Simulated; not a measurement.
# Simulated STM of Ir(111)-(√3×√3)R30°-Pb surface alloy, part 3 of 3

Wanted: filled- and empty-state images of Ir(111)-(√3×√3)R30°-Pb surface alloy.

Plane-wave DFT, PBE, built-in PAW (the session's first sound run).

So far, work function, upper face (eV): step 2 (relaxation) 3.89; step 3 (images and spectra) 3.89.

**4. The same run with other settings**

Level of this step: plane-wave DFT, PBE, built-in PAW; Tersoff-Hamann images.

A run with a changed input: it repeats the earlier run that gave the images with kpoints.mp_grid.grid from [18, 18, 1] to [4, 4, 1]; its output block differs too.

input.yaml

```yaml
crystal:
  lattice:
    - [4.7030203061, 0.0, 0.0]
    - [2.3515101531, 4.0729350596, 0.0]
    - [0.0, 0.0, 24.0310751011]
  atoms:
    - { symbol: Ir, position: [0.0, 0.0, 0.3537086861] }
    - { symbol: Ir, position: [0.3333333333, 0.3333333333, 0.3537086861] }
    - { symbol: Ir, position: [0.6666666667, 0.6666666667, 0.3537086861] }
    - { symbol: Ir, position: [1.7e-09, 0.6666666667, 0.4459652757] }
    - { symbol: Ir, position: [0.3333333317, 1.7e-09, 0.4459652757] }
    - { symbol: Ir, position: [0.6666666667, 0.3333333317, 0.4459652757] }
    - { symbol: Ir, position: [-0.0034776328, 0.3368109661, 0.538239221] }
    - { symbol: Ir, position: [0.3368109661, 0.6666666667, 0.538239221] }
    - { symbol: Ir, position: [0.6666666667, -0.0034776328, 0.538239221] }
    - { symbol: Ir, position: [0.0, 0.0, 0.6288086029] }
    - { symbol: Ir, position: [0.3333333333, 0.3333333333, 0.6288086029] }
    - { symbol: Pb, position: [0.6666666667, 0.6666666667, 0.6852410421] }
kpoints:
  mp_grid: { grid: [4, 4, 1] }
hamiltonian:
  xc: pbe
scf:
  occupations: { method: fermi_dirac, width: 0.05 }
  convergence: { dr2_threshold: 1.0e-09 }
  n_extra_bands: 25
efield:
  axis: 3
  dipole_correction: true
  ramp_position: 0.97
  ramp_width: 0.06
output:
  band_densities: [{ e_range: [-0.4, 0] }, { e_range: [0, 0.4] }]
  write_potential: true
  write_density: true
  volumetric_format: npy
```

On the command line:

```bash
$ dft run input.yaml --threads 4 --pin off --max-ram 6144MiB --backend cpu --events-out ev --progress --plain --runs-dir out
```

Numbers of over 12 decimals in the logs are rounded to 6 here.

The program printed:

```text
[...]
Crystal: 12 atoms, lattice volume = 460.318 Å³
Basis set: ecut = 420 eV, 8967 PW (Γ)
Bands: 126, of which v1, the nominal top of the filled ones, is band 101 counted from 1 (100 counted from 0)
Symmetry: 6 space group operations
[...]
k-points: 4 of 16 (time reversal used)
[...]
SCF iter   1: F=—  HF=-143190.193037 eV  |F-HF|=—  |Δ(HF+E_count)|=         —  Δρ=7.48e-3  dr2=2.86e0  ethr=1.77e-3  p=0.184 e·Å  D=7.25e-2 V/Å  ΔV_dip=-1.74 eV  dr2_dipole=1.42e0  V_vac-E_F(+/−)=3.60/5.34 eV  ⟨swp⟩=7.8  Hψ=2206  notcnv=0  defer=10
[...]
SCF iter  11: F=-143190.151609 eV  HF=-143190.151609 eV  |F-HF|=8.73e-11  |Δ(HF+E_count)|=   1.28e-9  Δρ=2.48e-7  dr2=2.76e-10  ethr=1.00e-12  p=0.175 e·Å  D=6.89e-2 V/Å  ΔV_dip=-1.66 eV  dr2_dipole=1.54e-12  V_vac-E_F(+/−)=3.84/5.49 eV  ⟨swp⟩=14.2  Hψ=1811  notcnv=0
SCF 1 converged in 11 iterations: F = -143190.151609 eV  dr2 = 2.76e-10
[...]
SCF converged after 11 iterations
Free energy (F): -143190.151609 eV
[...]
Internal energy: -143190.085706 eV  (E = F + TS)
E sigma→0 (E₀):  -143190.118657 eV
Entropy (-TS):   -0.065903 eV (-5.492 meV/atom)
Fermi energy:    6.555082 eV
Dipole field:    D = 0.068886 V/Å  (p = 0.175238 e·Å, saw-weighted, corrected)
Work function:   Φ+ = 3.8375 eV   Φ− = 5.4929 eV
[...]
--- Band table (eV) ---
  k-point 0: bands = [... 97 lower, 6.1935, 6.1935, 6.2767, 6.4342, 6.6359, 6.9315, 6.9719, 6.9719, ... 21 higher]
  k-point 1: bands = [... 97 lower, 6.0469, 6.3169, 6.3333, 6.6169, 6.7184, 6.8367, 6.9404, 7.0222, ... 21 higher]
  k-point 2: bands = [... 97 lower, 6.3921, 6.4013, 6.4630, 6.7415, 6.7753, 6.8740, 6.8823, 7.0258, ... 21 higher]
  k-point 3: bands = [... 97 lower, 6.0815, 6.2071, 6.3420, 6.3512, 6.7558, 6.7794, 6.9754, 6.9900, ... 21 higher]
--- Band densities, each state counted as filled ---
  window                                       electrons  max residual (eV)  cut levels
  e_range: [-0.4, 0]                            6.125000             1.6e-6           0
  e_range: [0, 0.4]                             6.250000             2.0e-5           0
```

Elapsed: 6.2 s, on 4 threads of Intel Xeon Platinum 8488C (Sapphire Rapids), shared host; peak memory 1.2 GiB; 19 s of CPU time.

| quantity | this run | earlier run | difference |
| --- | --- | --- | --- |
| work function, upper face (eV) | 3.838 | 3.892 | -0.055 |
| work function, lower face (eV) | 5.493 | 5.496 | -0.0032 |
| dipole along the normal (e·Å) | 0.1752 | 0.1698 | 0.0055 |
| decay constant at -0.4 V (Å⁻¹) | 1.155 | 1.204 | -0.049 |
| corrugation at -0.4 V, setpoint from 2.5 Å (Å) | 1.393 | 1.245 | 0.15 |
| decay constant at +0.4 V (Å⁻¹) | 1.113 | 1.117 | -0.0042 |
| corrugation at +0.4 V, setpoint from 2.5 Å (Å) | 0.9903 | 0.9054 | 0.085 |

What moves beyond 0.01 in its unit (for the dipole 0.5 % and 5e-5 e·Å, for corrugations under 0.1 Å a tenth of their size): corrugation at -0.4 V, setpoint from 2.5 Å (+0.148 Å), corrugation at +0.4 V, setpoint from 2.5 Å (+0.0849 Å), dipole along the normal (+0.00545 e·Å), work function, upper face (-0.0547 eV) and decay constant at -0.4 V (-0.0486 Å⁻¹).

The change shows in the results, which are not taken further.

**5. The same run with other settings**

An input spoilt on purpose, to show how the run answers: it repeats the earlier run that gave the images with efield.axis from 3 to 0, and scf.max_iter set to 50; its output block differs too.

Changes to input.yaml since step 4:

```diff
@@ -19,3 +19,3 @@
 kpoints:
-  mp_grid: { grid: [4, 4, 1] }
+  mp_grid: { grid: [18, 18, 1] }
 hamiltonian:
@@ -26,4 +26,5 @@
   n_extra_bands: 25
+  max_iter: 50
 efield:
-  axis: 3
+  axis: 0
   dipole_correction: true
```

The program printed:

```text
Error: invalid value for `efield.axis`: must be in [1, 3]; got 0
```

It took 0.02 s on 4 threads; peak memory 0.043 GiB.

The program refused the input before any cycle.

The program's message: “Error: invalid value for `efield.axis`: must be in [1, 3]; got 0”

The fault put into the input: an axis of 0, outside the range 1 to 3.

**6. Summary of results**

```yaml
work_function: 3.89 eV
filled_states_sample_bias_minus_0p05_v_setpoint_the_mean_density_at_2p5_a: corrugation 0.83 Å, highest over Pb
filled_states_sample_bias_minus_0p05_v_setpoint_the_mean_density_at_4_a: corrugation 0.53 Å, highest over Pb
filled_states_sample_bias_minus_0p4_v_setpoint_the_mean_density_at_2p5_a: corrugation 1.2 Å, highest over Pb
filled_states_sample_bias_minus_0p4_v_setpoint_the_mean_density_at_4_a: corrugation 0.80 Å, highest over Pb
filled_states_sample_bias_minus_1p2_v_setpoint_the_mean_density_at_2p5_a: corrugation 1.3 Å, highest over Pb
filled_states_sample_bias_minus_1p2_v_setpoint_the_mean_density_at_4_a: corrugation 0.77 Å, highest over Pb
empty_states_sample_bias_plus_0p05_v_setpoint_the_mean_density_at_2p5_a: corrugation 0.45 Å, highest over Pb
empty_states_sample_bias_plus_0p05_v_setpoint_the_mean_density_at_4_a: corrugation 0.22 Å, highest over Pb
empty_states_sample_bias_plus_0p4_v_setpoint_the_mean_density_at_2p5_a: corrugation 0.91 Å, highest over Pb
empty_states_sample_bias_plus_0p4_v_setpoint_the_mean_density_at_4_a: corrugation 0.58 Å, highest over Pb
empty_states_sample_bias_plus_1p2_v_setpoint_the_mean_density_at_2p5_a: corrugation 1.1 Å, highest over Pb
empty_states_sample_bias_plus_1p2_v_setpoint_the_mean_density_at_4_a: corrugation 0.57 Å, highest over Pb
```

What this shows: The bright spots lie over Pb in the filled states and over Pb in the empty states, with corrugations from 0.22 to 1.3 Å. Between 3 and 5 Å the density falls as exp(−2κz) with κ from 0.98 to 1.23 Å⁻¹, so the current drops by a factor of 7.1 to 12 per ångström. Windows of 0.1 eV or less hold few states of the mesh, so their images are sensitive to sampling. The Tersoff-Hamann model takes an s-wave tip and leaves out forces between tip and sample. Images nearer than 3 Å are at the edge of what it can describe. The in-plane cell was held at the value typed in, not relaxed. Spin-orbit coupling is left out, which matters for the bands of elements this heavy.

[Logs are printed without paths, hosts, clocks, repeated set-up lines and the standing remarks that a program may print on its own settings, such as how far it seeks lower states.]

[Hosts, paths, dates, database ids (printed as entryN), source tags and the programs' standing remarks are cut or masked in the printed files.]
